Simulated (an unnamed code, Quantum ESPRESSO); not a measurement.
# honeycomb GaP, 1 layer: biaxial strain by an ASE script, part 2 of 2

Aim: band edges, gap and stiffness of honeycomb GaP, 1 layer under biaxial strain.

Quantum ESPRESSO 7.5; plane-wave DFT, PBE, GBRV ultrasoft pseudopotentials; geometry by the unnamed code with PAW datasets.

So far: Set-up; Relaxation with the unnamed code.

### Step 3. Running the series

Under ESM bc1 levels count from the vacuum, or from the mean of the two vacuum levels where the sheet has a dipole, so band edges at unlike strains can be compared.

Level of this step: plane-wave DFT, PBE, GBRV ultrasoft pseudopotentials (Quantum ESPRESSO 7.5).

run.py

```python
import json
import numpy as np
from ase import Atoms
from ase.calculators.espresso import Espresso, EspressoProfile

profile = EspressoProfile(command='mpirun -n 2 pw.x -nk 2', pseudo_dir='../pseudo')
pseudopotentials = {'Ga': 'ga_pbe_v1.4.uspp.F.UPF', 'P': 'p_pbe_v1.5.uspp.F.UPF'}
system = {'ecutwfc': 40, 'ecutrho': 200, 'occupations': 'smearing', 'smearing': 'fd', 'degauss': 0.002}


def calculator(name, kpts, **extra):
    data = dict(control=dict(tprnfor=True, verbosity='high', disk_io='none'),
                system=system | extra,
                electrons=dict(conv_thr=1e-09, mixing_beta=0.4, mixing_mode='plain',
                               electron_maxstep=100))
    return Espresso(profile=profile, directory=name, pseudopotentials=pseudopotentials, kpts=kpts, input_data=data)


def centre(atoms):
    z = atoms.positions[:, 2]
    atoms.positions[:, 2] -= (z.max() + z.min()) / 2  # ESM wants the slab about z = 0
    return atoms

sheet = Atoms(
    ['P', 'Ga'],
    scaled_positions=[
        [0.6666666667, 0.3333333333, 0.4875694758],
        [0.3333333333, 0.6666666667, 0.5124305242]],
    cell=[
        [3.897612635814, 0.000000000000, 0.000000000000],
        [-1.948806317907, 3.375431556726, 0.000000000000],
        [0.000000000000, 0.000000000000, 15.400000000000]],
    pbc=True)

rows = []
for strain in [-0.03, -0.015, 0.0, 0.015, 0.03]:
    atoms = sheet.copy()
    atoms.set_cell(sheet.cell.array * [[1 + strain], [1 + strain], [1]], scale_atoms=True)
    atoms = centre(atoms)
    atoms.calc = calculator(f's{strain:+.3f}', (12, 12, 1), assume_isolated='esm', esm_bc='bc1', nbnd=16)
    energy = atoms.get_potential_energy()
    levels = np.array([atoms.calc.get_eigenvalues(kpt=i) for i in range(len(atoms.calc.get_ibz_k_points()))])
    top, bottom = levels[:, 11].max(), levels[:, 12].min()
    direct = (levels[:, 12] - levels[:, 11]).min()
    rows.append([strain, energy, top, bottom, direct])
    print(f'strain {strain:+.3f}: E = {energy:.5f} eV, valence top {top:.3f}, conduction bottom {bottom:.3f}, '
          f'gap {bottom - top:.3f}, least direct gap {direct:.3f} eV')

x, energy, top, bottom, direct = np.array(rows).T
area = np.linalg.norm(np.cross(*sheet.cell[:2]))
stiffness = np.polyfit(x, energy, 2)[0] / area * 16.0218  # C11 + C12, heights clamped
print(f'valence and conduction edges move by {np.polyfit(x, top, 1)[0]:.2f} and {np.polyfit(x, bottom, 1)[0]:.2f} eV per unit biaxial strain')
print(f'C11 + C12 with clamped heights: {stiffness:.1f} N/m')
json.dump(dict(rows=rows, stiffness=stiffness), open('result.json', 'w'))
```

Run with:

```console
OMP_NUM_THREADS=1 python run.py
```

What it wrote:

```text
strain -0.030: E = -5862.03536 eV, valence top -5.318, conduction bottom -3.119, gap 2.199, least direct gap 2.246 eV
strain -0.015: E = -5862.09483 eV, valence top -5.330, conduction bottom -3.323, gap 2.007, least direct gap 2.221 eV
strain +0.000: E = -5862.11350 eV, valence top -5.339, conduction bottom -3.701, gap 1.638, least direct gap 2.113 eV
strain +0.015: E = -5862.09703 eV, valence top -5.345, conduction bottom -4.060, gap 1.285, least direct gap 1.825 eV
strain +0.030: E = -5862.05088 eV, valence top -5.347, conduction bottom -4.396, gap 0.951, least direct gap 1.550 eV
valence and conduction edges move by -0.50 and -21.94 eV per unit biaxial strain
C11 + C12 with clamped heights: 95.3 N/m
```

The input that ASE wrote for the first run, and its log:

```
&CONTROL
   verbosity        = 'high'
   tprnfor          = .true.
   disk_io          = 'none'
   pseudo_dir       = '../pseudo'
/
&SYSTEM
   nbnd             = 16
   ecutwfc          = 40
   ecutrho          = 200
   occupations      = 'smearing'
   degauss          = 0.002
   smearing         = 'fd'
   assume_isolated  = 'esm'
   esm_bc           = 'bc1'
   ntyp             = 2
   nat              = 2
   ibrav            = 0
/
&ELECTRONS
   electron_maxstep = 100
   conv_thr         = 1e-09
   mixing_mode      = 'plain'
   mixing_beta      = 0.4
/
&IONS
/
&CELL
/
&FCP
/
&RISM
/
ATOMIC_SPECIES
P 30.973761998 p_pbe_v1.5.uspp.F.UPF
Ga 69.723 ga_pbe_v1.4.uspp.F.UPF

K_POINTS automatic
12 12 1  0 0 0

CELL_PARAMETERS angstrom
3.78068425673958 0.00000000000000 0.00000000000000
-1.89034212836979 3.27416861002422 0.00000000000000
0.00000000000000 0.00000000000000 15.40000000000000

ATOMIC_POSITIONS angstrom
P 1.8903421286 1.0913895366 -0.1914300727  
Ga -0.0000000002 2.1827790735 0.1914300727
```

```text
Program PWSCF v.7.5 starts
[citation notice left out]

     Parallel version (MPI & OpenMP), running on       2 processor cores
     Number of MPI processes:                 2
     Threads/MPI process:                     1

     MPI processes distributed on     1 nodes
[... 1 line left out ...]

Warning: card &CELL ignored
Warning: card &FCP ignored
Warning: card &RISM ignored

     Current dimensions of program PWSCF are:
     Max number of different atomic species (ntypx) = 10
     Max number of k-points (npk) =  40000
     Max angular momentum in pseudopotentials (lmaxx) =  4
     Message from routine setup:
     using ibrav=0 with symmetry is DISCOURAGED, use correct ibrav instead

     K-points division:     npool     =       2
     Subspace diagonalization in iterative solution of the eigenvalue problem:
     a serial algorithm will be used

     G-vector sticks info
     --------------------
     sticks:   dense  smooth     PW     G-vecs:    dense   smooth      PW
     Sum         703     559    163                61313    43971    7151

     Using Slab Decomposition

     bravais-lattice index     =            0
     lattice parameter (alat)  =       7.1445  a.u.
     unit-cell volume          =    1286.4377 (a.u.)^3
     number of atoms/cell      =            2
     number of atomic types    =            2
     number of electrons       =        24.00
     number of Kohn-Sham states=           16
     kinetic-energy cutoff     =      40.0000  Ry
     charge density cutoff     =     200.0000  Ry
     scf convergence threshold =      1.0E-09
     mixing beta               =       0.4000
     number of iterations used =            8  plain     mixing
     Exchange-correlation=  SLA  PW   PBX  PBC
                           (   1   4   3   4   0   0   0)

     Effective Screening Medium Method
     =================================
     Boundary Conditions: Vacuum-Slab-Vacuum
     total charge in unit cell        =   0.0000
     grid points for fit at edges     =        4

[... 10 lines left out ...]
     PseudoPot. # 1 for P  read from file:
     ../pseudo/p_pbe_v1.5.uspp.F.UPF
     Pseudo is Ultrasoft + core correction, Zval =  5.0
     Generated by new atomic code, or converted to UPF format
     Using radial grid of  903 points,  6 beta functions with:
                l(1) =   0
                l(2) =   0
                l(3) =   1
                l(4) =   1
                l(5) =   2
                l(6) =   2
     Q(r) pseudized with  8 coefficients,  rinner =    1.300   1.300   1.300
                                                       1.300   1.300

     PseudoPot. # 2 for Ga read from file:
     ../pseudo/ga_pbe_v1.4.uspp.F.UPF
     Pseudo is Ultrasoft + core correction, Zval = 19.0
     Generated by new atomic code, or converted to UPF format
     Using radial grid of  871 points,  6 beta functions with:
                l(1) =   0
[... 374 lines left out ...]

     total energy              =    -430.85169005 Ry
     estimated scf accuracy    <          4.7E-09 Ry

     iteration # 13     ecut=    40.00 Ry     beta= 0.40
[... 1 line left out ...]

[... 1 line left out ...]
------------------
[... 1 line left out ...]

     negative rho (up, down):  2.983E-04 0.000E+00

[... 1 line left out ...]

     End of self-consistent calculation

          k = 0.0000 0.0000 0.0000 (  5453 PWs)   bands (ev):

   -99.2459 -99.1468 -99.1468 -19.7682 -19.6592 -19.6592 -19.5408 -19.5408
   -16.6246  -7.7898  -5.6324  -5.6324  -2.9338  -1.5124  -0.2599  -0.2599

     occupation numbers
     1.0000   1.0000   1.0000   1.0000   1.0000   1.0000   1.0000   1.0000
     1.0000   1.0000   1.0000   1.0000   0.0000   0.0000   0.0000   0.0000

[... 108 lines left out ...]

     the Fermi energy is    -4.3042 ev

!    total energy              =    -430.85169006 Ry
     estimated scf accuracy    <          9.9E-10 Ry
     smearing contrib. (-TS)   =       0.00000000 Ry
     internal energy E=F+TS    =    -430.85169006 Ry

     The total energy is F=E-TS. E is the sum of the following terms:
     one-electron contribution =    -203.57902939 Ry
     hartree contribution      =      98.94803940 Ry
     xc contribution           =     -54.45813508 Ry
     ewald contribution        =    -271.76256498 Ry

     convergence has been achieved in  13 iterations

     negative rho (up, down):  2.983E-04 0.000E+00

     Forces acting on atoms (cartesian axes, Ry/au):

     atom    1 type  1   force =     0.00000000    0.00000000   -0.00764161
     atom    2 type  2   force =     0.00000000    0.00000000    0.00758114
     The non-local contrib.  to forces
     atom    1 type  1   force =     0.00000000    0.00000000    0.14818237
     atom    2 type  2   force =     0.00000000    0.00000000    0.18017942
     The ionic contribution  to forces
     atom    1 type  1   force =    -0.00000000    0.00000000   -8.45079413
     atom    2 type  2   force =     0.00000000   -0.00000000    8.45079413
     The local contribution  to forces
     atom    1 type  1   force =     0.00000000   -0.00000000    8.30367764
     atom    2 type  2   force =     0.00000022   -0.00000017   -8.61916496
     The core correction contribution to forces
     atom    1 type  1   force =     0.00000000   -0.00000000   -0.00872766
     atom    2 type  2   force =     0.00000000   -0.00000000   -0.00414615
     The Hubbard contrib.    to forces
     atom    1 type  1   force =     0.00000000    0.00000000    0.00000000
     atom    2 type  2   force =     0.00000000    0.00000000    0.00000000
     The SCF correction term to forces
     atom    1 type  1   force =    -0.00000000    0.00000000    0.00002017
     atom    2 type  2   force =     0.00000000   -0.00000000   -0.00008130

     Total force =     0.010764     Total SCF correction =     0.000084
     Message from routine punch:
     Nothing written, as per user request (disk_io='none')

[... 1 line left out ...]

[... 1 line left out ...]

[... 1 line left out ...]

[... 3 lines left out ...]

[... 1 line left out ...]

[... 2 lines left out ...]

[... 1 line left out ...]

[... 1 line left out ...]

=------------------------------------------------------------------------------=
   JOB DONE.
=------------------------------------------------------------------------------=
```

Numbers from this step:

| Item | Value |
| --- | --- |
| biaxial stiffness | 95.25 N/m |

Band edge from the vacuum level against biaxial strain:

```
biaxial strain (%)  valence top (eV)  conduction bottom (eV)
             -3.00             -5.32                   -3.12
             -1.50             -5.33                   -3.32
              0.00             -5.34                   -3.70
              1.50             -5.34                   -4.06
              3.00             -5.35                   -4.40
```

The gap by biaxial strain:

```
biaxial strain (%)  on the mesh (eV)  least direct (eV)
             -3.00              2.20               2.25
             -1.50              2.01               2.22
              0.00              1.64               2.11
              1.50              1.28               1.83
              3.00             0.951               1.55
```

Table of energy over the lowest by biaxial strain:

```
biaxial strain (%)  energy over the lowest (meV)
             -3.00                          78.1
             -1.50                          18.7
              0.00                             0
              1.50                          16.5
              3.00                          62.6
```

### Step 4. Running the series: RPBE, GBRV ultrasoft

Level of this step: plane-wave DFT, RPBE, GBRV ultrasoft pseudopotentials made under PBE (Quantum ESPRESSO 7.5). input_dft overrides the functional of the files.

run.py is the input of step 3 with these lines changed:

```diff
@@ -7,3 +7,3 @@
 pseudopotentials = {'Ga': 'ga_pbe_v1.4.uspp.F.UPF', 'P': 'p_pbe_v1.5.uspp.F.UPF'}
-system = {'ecutwfc': 40, 'ecutrho': 200, 'occupations': 'smearing', 'smearing': 'fd', 'degauss': 0.002}
+system = {'ecutwfc': 40, 'ecutrho': 200, 'input_dft': 'rpbe', 'occupations': 'smearing', 'smearing': 'fd', 'degauss': 0.002}
```

Run with:

```console
OMP_NUM_THREADS=1 python run.py
```

What it wrote:

```text
strain -0.030: E = -5863.79404 eV, valence top -5.227, conduction bottom -2.955, gap 2.272, least direct gap 2.317 eV
strain -0.015: E = -5863.87173 eV, valence top -5.239, conduction bottom -3.133, gap 2.106, least direct gap 2.291 eV
strain +0.000: E = -5863.90783 eV, valence top -5.247, conduction bottom -3.509, gap 1.739, least direct gap 2.204 eV
strain +0.015: E = -5863.90800 eV, valence top -5.253, conduction bottom -3.868, gap 1.385, least direct gap 1.918 eV
strain +0.030: E = -5863.87773 eV, valence top -5.255, conduction bottom -4.205, gap 1.050, least direct gap 1.642 eV
valence and conduction edges move by -0.47 and -21.56 eV per unit biaxial strain
C11 + C12 with clamped heights: 97.4 N/m
```

Numbers from this step:

```
biaxial stiffness : 97.36 N/m
```

Table of band edge from the vacuum level by biaxial strain:

```
biaxial strain (%)  valence top (eV)  conduction bottom (eV)
             -3.00             -5.23                   -2.96
             -1.50             -5.24                   -3.13
              0.00             -5.25                   -3.51
              1.50             -5.25                   -3.87
              3.00             -5.26                   -4.20
```

The gap by biaxial strain:

```
biaxial strain (%)  on the mesh (eV)  least direct (eV)
             -3.00              2.27               2.32
             -1.50              2.11               2.29
              0.00              1.74               2.20
              1.50              1.39               1.92
              3.00              1.05               1.64
```

Energy over the lowest against biaxial strain:

```
biaxial strain (%)  energy over the lowest (meV)
             -3.00                           114
             -1.50                          36.3
              0.00                         0.175
              1.50                             0
              3.00                          30.3
```

### Step 5. A check by hand

Under equal strain ε in the plane, E = A (C11 + C12) ε². From the points at ±1.5 %: d²E/dε² = (18.67 + 16.47 − 2 × 0.00) meV / 0.015² = 156 eV, and 156/(2 × 13.156 Å²) × 16.02 = 95 N/m.

### Step 6. Summary of results

| Quantity | Value |
| --- | --- |
| C11 + C12, heights clamped, PBE, GBRV ultrasoft | 95 N/m |
| gap on the mesh at zero strain, PBE, GBRV ultrasoft | 1.64 eV |
| valence top below the mean of the two vacuum levels at zero strain, PBE, GBRV ultrasoft | 5.34 eV |
| shift of the valence top per unit biaxial strain, PBE, GBRV ultrasoft | -0.5 eV |
| C11 + C12, heights clamped, RPBE, GBRV ultrasoft (made under PBE) | 97 N/m |
| gap on the mesh at zero strain, RPBE, GBRV ultrasoft (made under PBE) | 1.74 eV |
| valence top below the mean of the two vacuum levels at zero strain, RPBE, GBRV ultrasoft (made under PBE) | 5.25 eV |
| shift of the valence top per unit biaxial strain, RPBE, GBRV ultrasoft (made under PBE) | -0.5 eV |

The sheet's biaxial stiffness comes to 95 N/m and its gap at zero strain to 1.64 eV (PBE, GBRV ultrasoft). From −3 % to +3 % the gap on the mesh goes from 2.20 to 0.95 eV; it is indirect at every strain. The conduction bottom bends along the series, so the script's straight-line slope describes it poorly. Heights are clamped under strain, which makes a sheet with several atomic planes too stiff. Zero strain is the PBE cell; under RPBE the energy is lowest near +0.8 %, so its stiffness is taken away from its own minimum. Semilocal gaps are too small. The sheet carries a dipole, so the two faces have unlike vacuum levels and the zero lies between them. Spin-orbit coupling is left out; depending on the atoms that carry the levels of interest, it can split and shift them by some tens of meV.

[Logs are printed without paths, hosts, clocks, repeated set-up lines and the standing remarks that a program may print on its own settings, such as how far it seeks lower states.]

[Hosts, paths, dates, database ids (printed as entryN), source tags and the programs' standing remarks are cut or masked in the printed files.]

[Maps of the electrostatic potential energy from the unnamed code leave out the sawtooth potential of an applied field or a dipole correction, so their vacuum need not be flat; planar profiles and work functions include it.]
